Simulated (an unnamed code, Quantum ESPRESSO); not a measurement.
# 1T-SnS2, 1 layer against a metal electrode: the electrode's level over the Fermi level at a withheld member of a series

Method. Quantum ESPRESSO 7.5, PBE, GBRV ultrasoft. The slab is relaxed neutral under PBE-D3(BJ), then held. ESM with bc3: vacuum below and a metal electrode about 6 Å above the top atoms. Fermi-Dirac smearing of 0.004 Ry and a dense mesh. Charges are set per cell from the starting area. The series steps the charge of the slab (positive: electrons removed).

| charge of the slab | electrode's level over the Fermi level (eV) |
| --- | --- |
| 1 ×10¹³ e/cm² | 7.433 |
| 2 ×10¹³ e/cm² | 8.315 |
| 3 ×10¹³ e/cm² | 9.184 |
| 4.5 ×10¹³ e/cm² | 10.481 |
| 7 ×10¹³ e/cm² | 12.643 |
| 8 ×10¹³ e/cm² | 13.509 |

One more run was made and is withheld. What is the electrode's level over the Fermi level at 6 ×10¹³ e/cm²?

By hand: The rows at 4.5 ×10¹³ e/cm² and 7 ×10¹³ e/cm² give a slope of (12.643 − (10.481))/(7 − (4.5)) = 0.8648, so a straight line gives 11.778 eV. A parabola through these and the row at 3 ×10¹³ e/cm² gives 11.778 eV.

**The withheld run.** 11.779 eV. The line misses by −0.001 and the parabola by −0.001 eV. Both misses are under 5 % of the step from the nearer row.

Caveats: Vacuum fills the gap; ions don't answer the charge; added electrons can spill towards the electrode at the most negative charges. Charges count on the starting cell, which the relaxation changed by some per cent. Members without a usable value, or on the other side of zero field or charge, are not listed.

Wall times in the study that this comes from, which may hold more runs than are used here (Quantum ESPRESSO's pw.x, SCF, PBE, SnS2, 3 atoms, k-mesh 24×24×1, cutoff 40 Ry): 10 runs, 50 to 67 s each, on 4 MPI ranks of Intel Xeon Platinum 8559C (Emerald Rapids), shared host.
